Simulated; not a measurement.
# BO (GaSe-type monolayer): the gap up the ladder of methods, part 2 of 2

Aim: the gap of BO (GaSe-type monolayer) at several levels of theory on one structure, with the time that each takes.

Density functionals, hybrids and G0W0, plane waves, PAW. Known limits of the many-body steps: finite bands, screening cutoff and k mesh; no spin-orbit coupling in G0W0; screening cutoff under 40 eV in some runs; crude mesh.

So far. Step 5 (PBE0 on the 6×6×1 mesh): Over mesh and listed points the gap is 7.077 eV, from k = (0.111, 0.111, 0.000) to k = (0.500, 0.000, 0.000). The least direct gap found is 8.248 eV, at k = Γ. On the 6×6×1 mesh alone the same run gives 7.103 eV, so that mesh misses an edge of PBE0: 7.103 − 7.077 = +0.026 eV. PBE0 against HSE06: 7.077 − 6.293 = +0.784 eV, with the same mesh, files and cutoff, and both edges at the same k points. The program's warnings for this run: xc potential rough in thin density.

In doubt: masses and optical values from hybrid runs of this build are listed as unsure (step 7), which bears on the screening that GW takes from such a start.

### Step 7. G0W0@HSE06, 9×9×1 mesh, 134 empty bands, screening to 54 eV, PAW set soft_1 files

This step: G0W0 on HSE06, plane waves, PAW; PAW set soft_1.

Input file input.yaml:

```yaml
crystal:
  lattice:
    - [2.442226206, 0.0, 0.0]
    - [-1.221113103, 2.1150299362, 0.0]
    - [0.0, 0.0, 29.0]
  atoms:
    - { symbol: B, position: [0.3333333333, 0.6666666667, 0.5305535553] }
    - { symbol: B, position: [0.3333333333, 0.6666666667, 0.4694464447] }
    - { symbol: O, position: [0.6666666667, 0.3333333333, 0.5503965249] }
    - { symbol: O, position: [0.6666666667, 0.3333333333, 0.4496034751] }
  periodic: [true, true, false]
kpoints:
  mp_grid: { grid: [9, 9, 1] }
hamiltonian:
  xc: hse06
  pseudopotentials: { kind: paw, paw: { folder: soft_1 } }
scf:
  occupations: { method: fixed }
gw:
  n_empty_bands: 134
  ecut_chi: 54.0
  qp_bands: [v2, c2]
  qp_kpoints: band_edges
  screening: { model: contour_deformation }
```

Run with:

```bash
$ dft run input.yaml --threads 4 --pin off --max-ram 17510MiB --backend cpu --events-out ev --progress --plain --runs-dir out
```

Numbers of over 12 decimals in the logs are rounded to 6 here.

The log of the run:

```text
[...]
Crystal: 4 atoms, lattice volume = 149.796 Å³
Basis set: ecut = 420 eV, 2839 PW (Γ)
Bands: 13, of which v1, the nominal top of the filled ones, is band 9 counted from 1 (8 counted from 0)
Symmetry: 12 space group operations
[...]
k-points: 12 of 81 (time reversal used)
[...]
1    10      0.0711    -0.8861    -0.9782    -2.2048  0.9566     0.4118     0.4115  root
     1    11      0.1486    -0.9492    -0.8663    -2.1384  0.9589     0.4718     0.4715  root
[...]
11     8    -11.3858   -27.3033     4.4431   -22.2905  0.8261   -11.9581   -11.9555  root
    11     9     -9.2709   -19.0097     2.4831   -15.8644  0.8431    -9.9363    -9.9332  root
    11    10     -1.2054    -8.7136    -3.1774   -13.4309  0.8665     0.3467     0.3346  root
    11    11      3.8259    -9.1660    -4.2492   -15.1299  0.8378     5.5931     5.5406  root
[key lines of the parts left out:]
Free energy (F): -1448.706866 eV
Fermi energy:    -7.694150 eV
```

Elapsed: 1.7 min, on 4 threads of Arm Neoverse V2, shared host; peak memory 3.1 GiB.

Numbers from this step:

```yaml
bands_summed: 143
plane_waves_in_the_screening_matrix: 161
g0w0_gap_over_the_corrected_points: 8.206 eV
k_of_the_valence_top: 0.1111, 0.1111, 0
k_of_the_conduction_bottom: 0, 0, 0
starting_gap_on_the_mesh: 6.379 eV
z_at_the_valence_top: 0.8488
z_at_the_conduction_bottom: 0.9568
least_direct_g0w0_gap_over_the_corrected_points: 8.570 eV
```

Over all 12 irreducible mesh points the G0W0 gap is 8.206 eV, from k = (0.111, 0.111, 0.000) to k = Γ. The HSE06 gap of this run on the mesh is 6.379 eV. Other states bound it: the two that bound the G0W0 gap lie 7.358 eV apart in HSE06, so state for state the correction is 8.206 − 7.358 = +0.848 eV, while gap against gap it is 8.206 − 6.379 = +1.827 eV. G0W0@HSE06 against G0W0@PBE with 143 bands (a further run, in the table below): 8.206 − 7.758 = +0.448 eV, with the same mesh, files and cutoffs, and both edges at the same k points.

### Step 8. The ladder

Each gap is the least one over the points named; times are wall times on shared hosts, not benchmarks. A G0W0 time includes the run's own self-consistent start. Runs with listed points see these and the mesh alone, so an edge that moves elsewhere is missed. Rows marked * are further runs, not shown as steps, whose inputs differ from the G0W0 step on the same start in the columns given; solver thresholds can differ too. Symmetry makes (0.500, 0.000, 0.000) and (0.000, -0.500, 0.000) one point.

```tsv
level	mesh	files, cutoff	bands summed, screening	points	gap (eV)	valence top	conduction bottom	least direct gap (eV)	time
PBE	9×9×1	soft_1 PAW, 420 eV	-	mesh and path	4.789	(0.111, 0.111, 0.000)	(0.500, 0.000, 0.000)	5.934	2 s
r2SCAN	12×12×1	soft_1 PAW, 500 eV	-	mesh and listed points	5.330	(0.111, 0.111, 0.000)	(0.500, 0.000, 0.000)	6.586	3.6 s
HSE06	6×6×1	soft_1 PAW, 420 eV	-	mesh and listed points	6.293	(0.111, 0.111, 0.000)	(0.500, 0.000, 0.000)	7.568	18 s
PBE0	6×6×1	soft_1 PAW, 420 eV	-	mesh and listed points	7.077	(0.111, 0.111, 0.000)	(0.500, 0.000, 0.000)	8.248	18 s
G0W0@PBE*	9×9×1	soft_1 PAW, 420 eV	56, 27 eV	all 12 irreducible mesh points	7.817	(0.000, 0.222, 0.000)	Γ	8.195	13 s
G0W0@PBE*	9×9×1	soft_1 PAW, 420 eV	143, 54 eV	all 12 irreducible mesh points	7.758	(0.111, 0.111, 0.000)	Γ	8.142	34 s
G0W0@PBE	9×9×1	soft_1 PAW, 420 eV	299, 90 eV	all 12 irreducible mesh points	7.761	(0.111, 0.111, 0.000)	(0.000, 0.444, 0.000)	8.292	2.4 min
G0W0@PBE*	9×9×1	soft_1 PAW, 420 eV	542, 135 eV	all 12 irreducible mesh points	7.831	(0.111, 0.111, 0.000)	(0.000, 0.444, 0.000)	8.485	11 min
G0W0@PBE*	12×12×1	soft_1 PAW, 420 eV	143, 54 eV	all 19 irreducible mesh points	7.685	(0.083, 0.167, 0.000)	(0.000, -0.500, 0.000)	8.148	92 s
G0W0@PBE*	3×3×1	soft_1 PAW, 420 eV	143, 54 eV	all 3 irreducible mesh points	7.500	Γ	Γ	7.500	3.4 s
G0W0@HSE06	9×9×1	soft_1 PAW, 420 eV	143, 54 eV	all 12 irreducible mesh points	8.206	(0.111, 0.111, 0.000)	Γ	8.570	1.7 min
```

### Step 9. What came out

| Item | Value |
| --- | --- |
| PBE, over mesh and path | 4.789 eV |
| r2SCAN, over mesh and listed points | 5.330 eV |
| HSE06, over mesh and listed points | 6.293 eV |
| PBE0, over mesh and listed points | 7.077 eV |
| G0W0@PBE (299 bands, 9×9×1), over all 12 irreducible mesh points | 7.761 eV |
| G0W0@HSE06, over all 12 irreducible mesh points | 8.206 eV |
| known limits | finite bands, screening cutoff and k mesh; no spin-orbit coupling in G0W0; screening cutoff under 40 eV in some runs; crude mesh |

**Reading.** The rows run from 4.789 eV (PBE) to 8.206 eV (G0W0@HSE06). They differ in mesh, plane-wave cutoff, bands and screening cutoff of G0W0 and the points over which the gap was sought as well as in level, so only pairs that share these are like for like. PBE0 against HSE06: 7.077 − 6.293 = +0.784 eV, with the same mesh, files and cutoff, and both edges at the same k points. G0W0@HSE06 against G0W0@PBE with 143 bands: 8.206 − 7.758 = +0.448 eV, with the same mesh, files and cutoffs, and both edges at the same k points. G0W0@PBE (299 bands, 9×9×1) moves the gap of its own start on the mesh by 7.761 − 4.859 = +2.902 eV, between the same two levels. Over mesh and path, PBE puts the conduction bottom at k = (0.500, 0.000, 0.000), where no G0W0 correction was computed. The G0W0 gap over the whole zone is therefore not known from this run; at its settings it can only be equal to or under the 7.761 eV found, and no correction is carried over from another point. For the start itself the gap is 4.789 eV over mesh and path and 4.859 eV on the mesh of the G0W0 run. G0W0@HSE06 moves the gap of its own start on the mesh by 8.206 − 6.379 = +1.827 eV, with other states at the edges (they lie 7.358 eV apart at the start). Over mesh and listed points, HSE06 puts the conduction bottom at k = (0.500, 0.000, 0.000), where no G0W0 correction was computed. The G0W0 gap over the whole zone is therefore not known from this run; at its settings it can only be equal to or under the 8.206 eV found, and no correction is carried over from another point. For the start itself the gap is 6.293 eV over mesh and listed points and 6.379 eV on the mesh of the G0W0 run, in runs that differ in mesh (6×6×1 and 9×9×1). For G0W0@PBE: from 56 bands and 27 eV to 542 bands and 135 eV the gap moves by 7.831 − 7.817 = +0.014 eV (rung by rung 7.817, 7.758, 7.761, 7.831 eV); bands and screening cutoff rise together, so their parts are not told apart. The states that bound the gap change along the series, so no limit is drawn and it is not known. The other G0W0 rows are shown at one basis each (143 bands), so their distance from the limit is not known here. With the 12×12×1 mesh in place of the 9×9×1 mesh and all else as in the G0W0@PBE row with 143 bands, the gap differs by 7.685 − 7.758 = −0.073 eV, and that of the start by 4.792 − 4.860 = −0.068 eV; an edge lies at another k point, so this need not be the shift of one pair of states. With the 3×3×1 mesh in place of the 9×9×1 mesh and all else as in the G0W0@PBE row with 143 bands, the gap differs by 7.500 − 7.758 = −0.258 eV, and that of the start by 5.265 − 4.860 = +0.405 eV; an edge lies at another k point, so this need not be the shift of one pair of states. The G0W0 runs are scalar-relativistic. G0W0 is shown with one set of atomic data (soft_1 PAW), so the error from the files is not known here. A screening cutoff under 40 eV is crude: G0W0@PBE with 56 bands at 27 eV. The 3×3×1 mesh is crude for this cell: the images of its supercell lie only 7 Å apart.

[Paths, hosts, dates, memory and timing lines, banners, echoed tables and standing remarks are left out of the program output.]

[Logs are printed without paths, hosts, clocks, repeated set-up lines and the standing remarks that a program may print on its own settings, such as how far it seeks lower states.]

[Runs of the session that timed out or met a known fault of the program may be left out.]

[Cells called generated may have been cut or substituted from an entry of the Crystallography Open Database or the Materials Project.]

[Hosts, paths, dates, database ids (printed as entryN), source tags and the programs' standing remarks are cut or masked in the printed files.]
